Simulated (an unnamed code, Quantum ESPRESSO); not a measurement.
# V(100), 5 layers, one monolayer of Sn on bridge sites: vacuum level and surface dipole, part 2 of 6

How much energy does it take to lift an electron out of V(100), 5 layers, one monolayer of Sn on bridge sites, and how far do the settings matter?

Quantum ESPRESSO 7.5; plane-wave DFT, PBE, GBRV ultrasoft pseudopotentials; geometry and cross-check by the unnamed code with PAW datasets.

So far. Step 2 (Relaxation with the unnamed code): The relaxation lowers the energy by 12 meV an atom. Held were the atoms numbered 1, 2 and 3; the forces quoted are those on the free ones.

## (3) SCF with pw.x

A dipole correction (tefield, dipfield, eamp = 0) lets each face keep its own vacuum level; its ramp sits in the vacuum at emaxpos, and symmetry is switched off.

Level of this step: plane-wave DFT, PBE, GBRV ultrasoft pseudopotentials (Quantum ESPRESSO 7.5).

scf.in reads:

```
&control
  prefix = 'scf'
  outdir = './out'
  pseudo_dir = './pseudo'
  calculation = 'scf'
  tprnfor = .true.
  tefield = .true.
  dipfield = .true.
/
&system
  ibrav = 0
  nat = 6
  ntyp = 2
  ecutwfc = 40
  ecutrho = 200
  occupations = 'smearing'
  smearing = 'mv'
  degauss = 0.02
  edir = 3
  emaxpos = 0.97
  eopreg = 0.04
  eamp = 0.0
/
&electrons
  conv_thr = 1e-07
  mixing_beta = 0.4
  electron_maxstep = 120
  mixing_mode = 'local-TF'
/
ATOMIC_SPECIES
  V   50.9415  v_pbe_v1.4.uspp.F.UPF
  Sn  118.7100  sn_pbe_v1.4.uspp.F.UPF
CELL_PARAMETERS angstrom
  3.02000000000000 0.00000000000000 0.00000000000000
  0.00000000000000 3.02000000000000 0.00000000000000
  0.00000000000000 0.00000000000000 25.04000000000000
ATOMIC_POSITIONS crystal
  V   0.000000000000 0.000000000000 0.331469648600
  V   0.500000000000 0.500000000000 0.391773162900
  V   0.000000000000 0.000000000000 0.452076677300
  V   0.500000000000 0.500000000000 0.512139143322
  V   0.000000000000 0.000000000000 0.565112814728
  Sn  0.500000000000 0.000000000000 0.666441364097
K_POINTS automatic
  8 8 1 0 0 0
```

On the command line:

```console
> OMP_NUM_THREADS=1 mpirun -n 4 pw.x -nk 4 -in scf.in > scf.out
```

Output:

```text
Program PWSCF v.7.5 starts
[citation notice left out]

     Parallel version (MPI & OpenMP), running on       4 processor cores
     Number of MPI processes:                 4
     Threads/MPI process:                     1

     MPI processes distributed on     1 nodes
[...]
Current dimensions of program PWSCF are:
     Max number of different atomic species (ntypx) = 10
     Max number of k-points (npk) =  40000
     Max angular momentum in pseudopotentials (lmaxx) =  4
     Presently no symmetry can be used with electric field

     K-points division:     npool     =       4
     Subspace diagonalization in iterative solution of the eigenvalue problem:
     a serial algorithm will be used

     G-vector sticks info
     --------------------
     sticks:   dense  smooth     PW     G-vecs:    dense   smooth      PW
     Sum         517     421    137                73577    52827    9387

     Using Slab Decomposition

     bravais-lattice index     =            0
     lattice parameter (alat)  =       5.7070  a.u.
     unit-cell volume          =    1541.1496 (a.u.)^3
     number of atoms/cell      =            6
     number of atomic types    =            2
     number of electrons       =        79.00
     number of Kohn-Sham states=           48
     kinetic-energy cutoff     =      40.0000  Ry
     charge density cutoff     =     200.0000  Ry
     scf convergence threshold =      1.0E-07
     mixing beta               =       0.4000
     number of iterations used =            8  local-TF  mixing
     Exchange-correlation=  SLA  PW   PBX  PBC
                           (   1   4   3   4   0   0   0)

     celldm(1)=   5.706973  celldm(2)=   0.000000  celldm(3)=   0.000000
     celldm(4)=   0.000000  celldm(5)=   0.000000  celldm(6)=   0.000000

     crystal axes: (cart. coord. in units of alat)
               a(1) = (   1.000000   0.000000   0.000000 )
               a(2) = (   0.000000   1.000000   0.000000 )
               a(3) = (   0.000000   0.000000   8.291391 )

     reciprocal axes: (cart. coord. in units 2 pi/alat)
               b(1) = (  1.000000  0.000000  0.000000 )
               b(2) = (  0.000000  1.000000  0.000000 )
               b(3) = (  0.000000  0.000000  0.120607 )

     PseudoPot. # 1 for V  read from file:
     ./pseudo/v_pbe_v1.4.uspp.F.UPF
     Pseudo is Ultrasoft + core correction, Zval = 13.0
     Generated by new atomic code, or converted to UPF format
     Using radial grid of  853 points,  6 beta functions with:
                l(1) =   0
                l(2) =   0
                l(3) =   1
                l(4) =   1
                l(5) =   2
                l(6) =   2
     Q(r) pseudized with  8 coefficients,  rinner =    1.100   1.100   1.100
                                                       1.100   1.100

     PseudoPot. # 2 for Sn read from file:
     ./pseudo/sn_pbe_v1.4.uspp.F.UPF
     Pseudo is Ultrasoft + core correction, Zval = 14.0
     Generated by new atomic code, or converted to UPF format
     Using radial grid of  891 points,  6 beta functions with:
                l(1) =   0
                l(2) =   0
                l(3) =   1
                l(4) =   1
                l(5) =   2
                l(6) =   2
     Q(r) pseudized with  8 coefficients,  rinner =    1.350   1.350   1.350
                                                       1.350   1.350

     atomic species   valence    mass     pseudopotential
     V                13.00    50.94150     V ( 1.00)
     Sn               14.00   118.71000     Sn( 1.00)

     No symmetry found

   Cartesian axes

     site n.     atom                  positions (alat units)
         1        V      tau(   1) = (   0.0000000   0.0000000   2.7483444  )
         2        V      tau(   2) = (   0.5000000   0.5000000   3.2483444  )
         3        V      tau(   3) = (   0.0000000   0.0000000   3.7483444  )
         4        V      tau(   4) = (   0.5000000   0.5000000   4.2463457  )
         5        V      tau(   5) = (   0.0000000   0.0000000   4.6855712  )
         6        Sn     tau(   6) = (   0.5000000   0.0000000   5.5257257  )

     number of k points=    34  Marzari-Vanderbilt smearing, width (Ry)=  0.0200
                       cart. coord. in units 2pi/alat
        k(    1) = (   0.0000000   0.0000000   0.0000000), wk =   0.0312500
        k(    2) = (   0.0000000   0.1250000   0.0000000), wk =   0.0625000
        k(    3) = (   0.0000000   0.2500000   0.0000000), wk =   0.0625000
        k(    4) = (   0.0000000   0.3750000   0.0000000), wk =   0.0625000
        k(    5) = (   0.0000000  -0.5000000   0.0000000), wk =   0.0312500
        k(    6) = (   0.1250000   0.0000000   0.0000000), wk =   0.0625000
        k(    7) = (   0.1250000   0.1250000   0.0000000), wk =   0.0625000
        k(    8) = (   0.1250000   0.2500000   0.0000000), wk =   0.0625000
        k(    9) = (   0.1250000   0.3750000   0.0000000), wk =   0.0625000
        k(   10) = (   0.1250000  -0.5000000   0.0000000), wk =   0.0625000
[...]
k(   34) = (  -0.5000000  -0.5000000   0.0000000), wk =   0.0312500

     Dense  grid:    73577 G-vectors     FFT dimensions: (  25,  25, 216)

     Smooth grid:    52827 G-vectors     FFT dimensions: (  24,  24, 192)

     Check: negative core charge=   -0.000003

     Initial potential from superposition of free atoms

     starting charge      77.9938, renormalised to      79.0000

     negative rho (up, down):  5.247E-03 0.000E+00

     Adding external electric field

     Computed dipole along edir(3) :
        Dipole                8.5043 Ry au,         21.6158 Debye
        Dipole field          0.0693 Ry au,

        Potential amp.       -6.3000 Ry
        Total length         45.4260 bohr

     Starting wfcs are   59 randomized atomic wfcs

     Self-consistent Calculation

     iteration #  1     ecut=    40.00 Ry     beta= 0.40
     Davidson diagonalization with overlap
     ethr =  1.00E-02,  avg # of iterations = 17.2

     negative rho (up, down):  2.416E+00 0.000E+00

     Adding external electric field

     Computed dipole along edir(3) :
        Dipole              -67.7719 Ry au,       -172.2590 Debye
        Dipole field         -0.5526 Ry au,

        Potential amp.       50.2052 Ry
        Total length         45.4260 bohr

[...]
total energy              =    -884.43092193 Ry
     estimated scf accuracy    <       0.00000648 Ry

     iteration # 99     ecut=    40.00 Ry     beta= 0.40
[...]
negative rho (up, down):  6.830E-03 0.000E+00

[...]
Dipole               -0.0600 Ry au,         -0.1525 Debye
[...]
total energy              =    -884.43092280 Ry
     estimated scf accuracy    <       0.00000796 Ry

     iteration #100     ecut=    40.00 Ry     beta= 0.40
[...]
negative rho (up, down):  6.714E-03 0.000E+00

[...]
Dipole               -0.0606 Ry au,         -0.1541 Debye
[...]
total energy              =    -884.43092236 Ry
     estimated scf accuracy    <       0.00000379 Ry

     iteration #101     ecut=    40.00 Ry     beta= 0.40
[...]
negative rho (up, down):  6.712E-03 0.000E+00

[...]
Dipole               -0.0600 Ry au,         -0.1525 Debye
[...]
total energy              =    -884.43092251 Ry
     estimated scf accuracy    <       0.00000079 Ry

     iteration #102     ecut=    40.00 Ry     beta= 0.40
[...]
negative rho (up, down):  6.698E-03 0.000E+00

[...]
Dipole               -0.0601 Ry au,         -0.1527 Debye
[...]
total energy              =    -884.43092259 Ry
     estimated scf accuracy    <       0.00000061 Ry

     iteration #103     ecut=    40.00 Ry     beta= 0.40
[...]
negative rho (up, down):  6.701E-03 0.000E+00

[...]
Dipole               -0.0600 Ry au,         -0.1524 Debye
[...]
total energy              =    -884.43092262 Ry
     estimated scf accuracy    <       0.00000087 Ry

     iteration #104     ecut=    40.00 Ry     beta= 0.40
[...]
negative rho (up, down):  6.700E-03 0.000E+00

[...]
Dipole               -0.0599 Ry au,         -0.1523 Debye
[...]
total energy              =    -884.43092262 Ry
     estimated scf accuracy    <       0.00000010 Ry

     iteration #105     ecut=    40.00 Ry     beta= 0.40
[...]
negative rho (up, down):  6.682E-03 0.000E+00

[...]
Dipole               -0.0587 Ry au,         -0.1492 Debye
[...]
End of self-consistent calculation

          k = 0.0000 0.0000 0.0000 (  6563 PWs)   bands (ev):

   -60.3327 -60.0612 -59.9190 -59.7753 -59.5757 -34.2371 -34.1216 -34.1190
   -33.9648 -33.9366 -33.9057 -33.8701 -33.7373 -33.7314 -33.6380 -33.4900
   -33.4869 -33.3713 -33.2475 -33.2467 -17.5838 -17.3674 -17.1931 -17.1790
   -17.1493  -5.8041  -2.2224  -0.9193   0.4633   1.0141   1.1433   1.3706
     1.7621   2.4416   3.1369   3.8911   4.1290   4.1293   4.1995   4.2987
     4.3119   4.5530   4.5750   4.6587   4.7213   5.5194   5.5367   5.5475

          k = 0.0000 0.1250 0.0000 (  6559 PWs)   bands (ev):

   -60.3289 -60.0540 -59.9120 -59.7780 -59.5810 -34.2427 -34.1498 -34.1133
   -34.0061 -33.9583 -33.8880 -33.8413 -33.7935 -33.7236 -33.5899 -33.5177
   -33.4949 -33.3479 -33.2648 -33.2622 -17.5473 -17.3481 -17.1994 -17.1914
   -17.1660  -5.5475  -1.9274  -0.6637   0.6373   1.1518   1.3149   1.4580
     1.9171   2.5802   3.0810   3.7826   3.7871   3.9055   4.0371   4.2522
     4.3388   4.3892   4.4812   5.0542   5.0963   5.2206   5.4481   5.9396

          k = 0.0000 0.2500 0.0000 (  6601 PWs)   bands (ev):

   -60.3197 -60.0363 -59.8922 -59.7867 -59.5948 -34.2617 -34.2160 -34.0933
   -34.0717 -34.0205 -33.8561 -33.8419 -33.8183 -33.6997 -33.5671 -33.5259
   -33.5175 -33.3233 -33.3120 -33.2853 -17.4839 -17.2765 -17.2481 -17.2062
   -17.1873  -4.7801  -1.1081  -0.0067   0.9654   1.3534   1.5383   1.7710
     2.4772   2.8198   3.2901   3.3012   3.4285   3.6664   3.8716   3.9068
     4.1089   4.2454   4.9155   4.9602   5.2114   5.2496   5.4537   5.6197

          k = 0.0000 0.3750 0.0000 (  6612 PWs)   bands (ev):

   -60.3106 -60.0183 -59.8643 -59.8019 -59.6104 -34.2892 -34.2746 -34.1175
   -34.0902 -34.0731 -33.8941 -33.8283 -33.7903 -33.6585 -33.5615 -33.5503
   -33.5192 -33.3720 -33.3113 -33.2947 -17.4500 -17.2962 -17.2460 -17.1832
   -17.1744  -3.5582   0.0029   0.6055   1.1038   1.4058   1.4468   1.6270
     2.4733   2.9340   3.0637   3.2290   3.4309   3.5302   3.6352   3.8099
     4.1573   4.4110   4.6988   4.7296   5.1867   5.3474   5.3479   5.6644

          k = 0.0000-0.5000 0.0000 (  6604 PWs)   bands (ev):

   -60.3067 -60.0108 -59.8441 -59.8164 -59.6175 -34.3003 -34.3000 -34.1329
   -34.1182 -34.0646 -33.9131 -33.8345 -33.7675 -33.6203 -33.5795 -33.5573
   -33.5163 -33.4039 -33.3099 -33.2947 -17.4408 -17.3160 -17.2624 -17.1814
   -17.1271  -2.5580   0.0169   0.7551   0.8230   0.9827   1.4794   1.5941
     2.8125   2.9200   2.9336   3.2573   3.5222   3.5629   3.6686   3.6825
     4.4738   4.5467   4.5806   4.7293   5.2687   5.4396   5.6221   5.9049

          k = 0.1250 0.0000 0.0000 (  6559 PWs)   bands (ev):

   -60.3289 -60.0540 -59.9120 -59.7780 -59.5810 -34.2426 -34.1524 -34.1107
   -34.0012 -33.9359 -33.9203 -33.8355 -33.7918 -33.7290 -33.5868 -33.5166
   -33.4978 -33.3466 -33.2636 -33.2634 -17.5486 -17.3461 -17.2143 -17.1773
   -17.1662  -5.5459  -1.9270  -0.6608   0.6422   1.1601   1.3072   1.4620
     1.8688   2.5338   3.1197   3.7868   3.7959   3.9074   4.0585   4.2542
     4.3526   4.3908   4.5041   5.0624   5.1074   5.2113   5.4415   5.9438

[...]
the Fermi energy is     3.8942 ev

!    total energy              =    -884.43092261 Ry
     estimated scf accuracy    <       0.00000004 Ry
     smearing contrib. (-TS)   =       0.00039670 Ry
     internal energy E=F+TS    =    -884.43131931 Ry

     The total energy is F=E-TS. E is the sum of the following terms:
     one-electron contribution =   -7415.94911051 Ry
     hartree contribution      =    3714.72436990 Ry
     xc contribution           =    -140.92676575 Ry
     ewald contribution        =    2957.72015895 Ry
     electric field correction =       0.00002810 Ry

     convergence has been achieved in 105 iterations

     negative rho (up, down):  6.682E-03 0.000E+00

     Forces acting on atoms (cartesian axes, Ry/au):

     atom    1 type  1   force =    -0.00000019    0.00000010    0.04973765
     atom    2 type  1   force =     0.00000002    0.00000008   -0.03999181
     atom    3 type  1   force =     0.00000016    0.00000006   -0.00912287
     atom    4 type  1   force =    -0.00000006   -0.00000004    0.00178820
     atom    5 type  1   force =     0.00000007    0.00000005   -0.00335098
     atom    6 type  2   force =     0.00000000   -0.00000025    0.00093981

     Total force =     0.064589     Total SCF correction =     0.001644

[...]
=------------------------------------------------------------------------------=
   JOB DONE.
=------------------------------------------------------------------------------=
[key lines of the parts left out:]
Dipole field         -0.0005 Ry au,
```

Read from the output:

- free energy: -12033.2957 eV
- Fermi energy: 3.894 eV
- dipole along the normal: -0.03106 e·Å

The run needed 105 iterations to bring the estimated error under 1e-07 Ry; the largest force on any atom, held or free, is 1.28 eV/Å.

## (4) Potential by pp.x

The vacuum level is read from the electrostatic potential (plot_num = 11), averaged over planes.

pot.in reads:

```
&inputpp
  prefix = 'scf'
  outdir = './out'
  filplot = 'pot.dat'
  plot_num = 11
/
```

On the command line:

```console
> OMP_NUM_THREADS=1 mpirun -n 4 pp.x -in pot.in > pot.out
```

Output:

```text
[banner, memory and clock lines left out]
Program POST-PROC v.7.5 starts

          URL

     ./out/scf.save/

     IMPORTANT: XC functional enforced from input :
     Exchange-correlation= PBE
                           (   1   4   3   4   0   0   0)
     Any further DFT definition will be discarded
     Please, verify this is what you really want

     Check: negative core charge=   -0.000003

     negative rho (up, down):  6.682E-03 0.000E+00

     Adding external electric field

     Computed dipole along edir(3) :
        Dipole               -0.0587 Ry au,         -0.1492 Debye
        Dipole field         -0.0005 Ry au,

        Potential amp.        0.0435 Ry
        Total length         45.4260 bohr

     Calling punch_plot, plot_num =  11

     Adding external electric field

     Computed dipole along edir(3) :
        Dipole               -0.0587 Ry au,         -0.1492 Debye
        Dipole field         -0.0005 Ry au,

        Potential amp.        0.0435 Ry
        Total length         45.4260 bohr

     Writing data to file  pot.dat
     Message from routine chdens:
     namelist plot not found or invalid, exiting
```

This step gave:

```
work function of the upper face                                       : 4.449 eV
slope of the potential above                                          : 2.30e-4 eV/Å
upper vacuum line continued to the top atoms, over the Fermi level    : 4.448 eV
work function of the lower face                                       : 3.832 eV
slope of the potential below                                          : -6.35e-4 eV/Å
lower vacuum line continued to the bottom atoms, over the Fermi level : 3.829 eV
```

The potential energy, planar mean oscillates, so the rows of the table below give means over windows of 1.51 Å about each position, cut where the curve ends. Its maxima inside the range that stand out by 2 % of the span (Å: eV): 9.0: -5.92, 10.5: -5.95, 12.1: -6.03, 13.4: -9.00, 15.3: 0.780. Its minima: 8.3: -14.3, 9.9: -14.0, 11.4: -14.1, 12.9: -14.2, 14.1: -14.5, 16.7: -16.9.

Electrostatic potential energy of an electron, with the sawtooth; zero at the Fermi level. The potential energy, planar mean by z; means over each step:

z (Å), potential energy, planar mean (eV) and a bar from the least value:
```
     0.76        3.8 #############################
     2.27        3.8 #############################
     3.78        3.8 #############################
     5.29        3.7 #############################
     6.80        1.9 #########################
     8.31       -9.7 ##
     9.82      -10.0 #
    11.33      -10.1 #
    12.84      -10.7 
    14.35       -9.2 ###
    15.86       -5.5 ##########
    17.37       -6.8 ########
    18.88        4.0 #############################
    20.39        4.4 ##############################
    21.90        4.4 ##############################
    23.41        4.4 ##############################
    24.92        4.3 ##############################
```

Electrostatic potential energy in the ca plane at fractional y = 0.000, with atoms of V and Sn within 0.2 Å of it. With pseudopotentials it is smooth inside the atoms' cores, unlike the true potential.

Ten even steps from '0' (-78 eV) to '9' (4 eV), each cell a mean:
```
85103799962026998510379998899999999999999999
87557899986568999755689976578999999999999999
99889999998889999988899852247999999999999999
99999999999999999999999730025899999999999999
99999999999999999999999741036999999999999999
98778999987778999877889864458999999999999999
86224899973247998632479988789999999999999999
84002799850015898400168999999999999999999999
```
Columns run along c (16.0 Å, from fractional 0.30 to 0.94 of the cell; values clipped at the 3rd and 97th percentile), rows up along a (3.0 Å). Atoms in or near the plane, at fractional coordinates: V at (0.33, 0.00), V at (0.45, 0.00), V at (0.57, 0.00), Sn at (0.67, 0.50).

The vacuum is flat to 0.6 meV/Å, so its level is well defined. Inside the slab the curve depends on the local part of the pseudopotentials; only the vacuum level has a meaning of its own.

## (5) Macroscopic average

A running mean over one period damps the atomic wiggles and leaves the mean of this pseudopotential's potential.

avg.in reads:

```
1
pot.dat
1.0
663
3
2.8534864482
```

On the command line:

```console
> OMP_NUM_THREADS=1 average.x < avg.in > avg.out
```

Output:

```text
[banner, memory and clock lines left out]
Program AVERAGE v.7.5 starts

          URL

     Reading header from file  pot.dat
     Reading data from file  pot.dat
     Output written to file avg.dat

[...]
```

Read from the output:

* average.x's running mean inside the slab, on the run's own zero: -6.163 eV
* mean potential by an exact Fourier window inside the slab, on the run's own zero: -6.162 eV

The potential energy (planar mean) oscillates, so the rows of the table below give means over windows of 1.53 Å about each position, cut where the curve ends. Its maxima inside the range that stand out by 2 % of the span (Å: eV): 9.0: -5.96, 10.6: -5.95, 12.1: -6.02, 13.5: -8.98, 15.3: 0.809, 24.2: 4.45. Its minima: 8.3: -14.3, 9.8: -14.0, 11.3: -14.1, 12.8: -14.2, 14.1: -14.5, 16.7: -16.9.

Electrostatic potential energy of an electron, with the sawtooth; zero at the Fermi level; window 1.5100 Å. Table of potential energy by z; means over each step:

| z (Å) | planar mean (eV) | running mean (eV) |
| --- | --- | --- |
| 0.77 | 3.85 | 3.88 |
| 2.29 | 3.83 | 3.83 |
| 3.82 | 3.83 | 3.83 |
| 5.35 | 3.73 | 3.69 |
| 6.88 | 1.50 | 0.623 |
| 8.41 | -9.86 | -9.23 |
| 9.95 | -9.97 | -10.0 |
| 11.47 | -10.1 | -10.1 |
| 13.00 | -11.1 | -11.1 |
| 14.53 | -7.83 | -7.35 |
| 16.06 | -7.87 | -7.53 |
| 17.59 | -3.79 | -4.06 |
| 19.12 | 4.23 | 4.08 |
| 20.65 | 4.44 | 4.44 |
| 22.18 | 4.45 | 4.45 |
| 23.71 | 4.44 | 4.41 |

Where the running mean is not flat inside, average.x's window, rounded to the grid, doesn't match the spacings there.

(Continued in part 3 of 6.)

[Logs are printed without paths, hosts, clocks, repeated set-up lines and the standing remarks that a program may print on its own settings, such as how far it seeks lower states.]

[Hosts, paths, dates, database ids (printed as entryN), source tags and the programs' standing remarks are cut or masked in the printed files.]

[Maps of the electrostatic potential energy from the unnamed code leave out the sawtooth potential of an applied field or a dipole correction, so their vacuum need not be flat; planar profiles and work functions include it.]
